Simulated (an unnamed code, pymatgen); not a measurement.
**BaNiI6: calculated diffraction lines**

Space group R-3m (no. 166), a = 10.6723 Å, c = 8.4436 Å.

```csv
site,atom,x,y,z
3b,Ba,0,0,1/2
18h,I,0.2166,0.4331,0.4932
3a,Ni,0,0,0
```

A made-up structure: cell and coordinates come from a PBEsol relaxation of a made-up starting structure.

Predict the lines for Cu Kα1 X-rays, λ = 1.54056 Å, 10° to 55° (lines of intensity 0.5 or more), with no thermal factor.

| 2θ (°) | d (Å) | I | hkl |
| --- | --- | --- | --- |
| 14.196 | 6.2339 | 1.8 | 101 |
| 16.599 | 5.3362 | 15.8 | 110 |
| 21.907 | 4.0538 | 21.0 | 021 |
| 27.611 | 3.2280 | 100.0 | 211 |
| 28.615 | 3.1169 | 0.6 | 202 |
| 28.958 | 3.0808 | 5.4 | 300 |
| 31.767 | 2.8145 | 30.4 | 003 |
| 33.261 | 2.6914 | 99.8 | 122 |
| 33.560 | 2.6681 | 10.4 | 220 |
| 36.605 | 2.4529 | 7.9 | 131 |
| 40.439 | 2.2287 | 9.6 | 401 |
| 43.517 | 2.0780 | 11.3 | 303 |
| 43.962 | 2.0579 | 1.1 | 104 |
| 43.993 | 2.0565 | 2.1 | 321 |
| 44.671 | 2.0269 | 14.0 | 042 |
| 44.905 | 2.0169 | 4.6 | 410 |
| 46.882 | 1.9363 | 2.5 | 223 |
| 47.303 | 1.9201 | 1.1 | 024 |
| 50.473 | 1.8067 | 28.0 | 214 |
| 50.501 | 1.8057 | 14.5 | 051 |
| 51.323 | 1.7787 | 29.9 | 330 |
| 54.117 | 1.6933 | 17.2 | 502 |

The strongest lines are 211 at 27.61°, 122 at 33.26° and 003 at 31.77°. These are simulated lines (pymatgen; kinematic powder X-ray diffraction, neutral independent atoms without anomalous dispersion, Lorentz-polarisation factor of an unpolarised beam without monochromator). In this Laue class inequivalent planes fall at the same angle; a line is named by one strong member, which may differ between radiations.

Intensity goes as |F|² × multiplicity × Lorentz-polarisation factor, with F = Σ f exp(−B s²) × Σ exp 2πi(hx + ky + lz) over the elements, s = sin θ/λ (f in electrons):

| hkl | s (Å⁻¹) | Ba: f·T × phase sum | I: f·T × phase sum | Ni: f·T × phase sum | abs F | m | LP | I |
| --- | --- | --- | --- | --- | --- | --- | --- | --- |
| 211 | 0.155 | 47.56 × (-3.00) | 45.36 × (-10.38) | 23.80 × (3.00) | 542.3 | 12 | 32.3 | 100.0 |
| 021 | 0.123 | 49.62 × (-3.00) | 47.56 × (7.35) | 24.96 × (3.00) | 275.3 | 6 | 52.5 | 21.0 |
| 003 | 0.178 | 46.03 × (-3.00) | 43.81 × (-17.85) | 22.97 × (3.00) | 851.4 | 2 | 23.9 | 30.4 |

For 211, |F| is 53 % of what all atoms in phase would give; for 021 it is 25 %.

Give the powder pattern for neutrons of λ = 2.52 Å, 2θ from 10° to 75° (lines of intensity 0.1 or more; isotropic B of 0.37 Å² (Ba), 0.3 Å² (I) and 0.38 Å² (Ni)).

```tsv
2θ (°)	d (Å)	I	hkl
23.322	6.2339	20.4	101
27.316	5.3362	28.6	110
36.217	4.0538	30.6	021
38.309	3.8401	6.4	012
45.951	3.2280	20.6	211
47.687	3.1169	1.2	202
53.190	2.8145	10.8	003
55.829	2.6914	100.0	122
56.361	2.6681	16.2	220
60.813	2.4895	3.8	113
61.819	2.4529	20.5	131
68.854	2.2287	1.8	401
70.206	2.1911	1.7	312
74.654	2.0780	25.1	303
```

The strongest lines are 122 at 55.83°, 021 at 36.22° and 110 at 27.32°. These are simulated lines (pymatgen; kinematic powder neutron diffraction, constant wavelength, bound coherent scattering lengths of natural elements, Lorentz factor 1/(sin² θ cos θ), nuclear scattering alone). In this Laue class inequivalent planes fall at the same angle; a line is named by one strong member, which may differ between radiations.

Scattering powers: Ba Z = 56, b = 5.07 fm, I Z = 53, b = 5.28 fm and Ni Z = 28, b = 10.3 fm.

Run times and hardware (BaNiI6), all on 4 threads of Intel Xeon Platinum 8488C (Sapphire Rapids), shared host:

| program | run | level | atoms | k-mesh | cutoff | wall time |
| --- | --- | --- | --- | --- | --- | --- |
| pymatgen | X-ray powder pattern | – | – | – | – | 1.6 s |
| pymatgen | neutron powder pattern | – | – | – | – | 1.5 s |
| unnamed code | cell relaxation | PBEsol, spin-polarised | 8 | 4×4×4 | 420 eV | 2 min |

[Logs are printed without paths, hosts, clocks, repeated set-up lines and the standing remarks that a program may print on its own settings, such as how far it seeks lower states.]

[A formula made up here can match a known compound.]
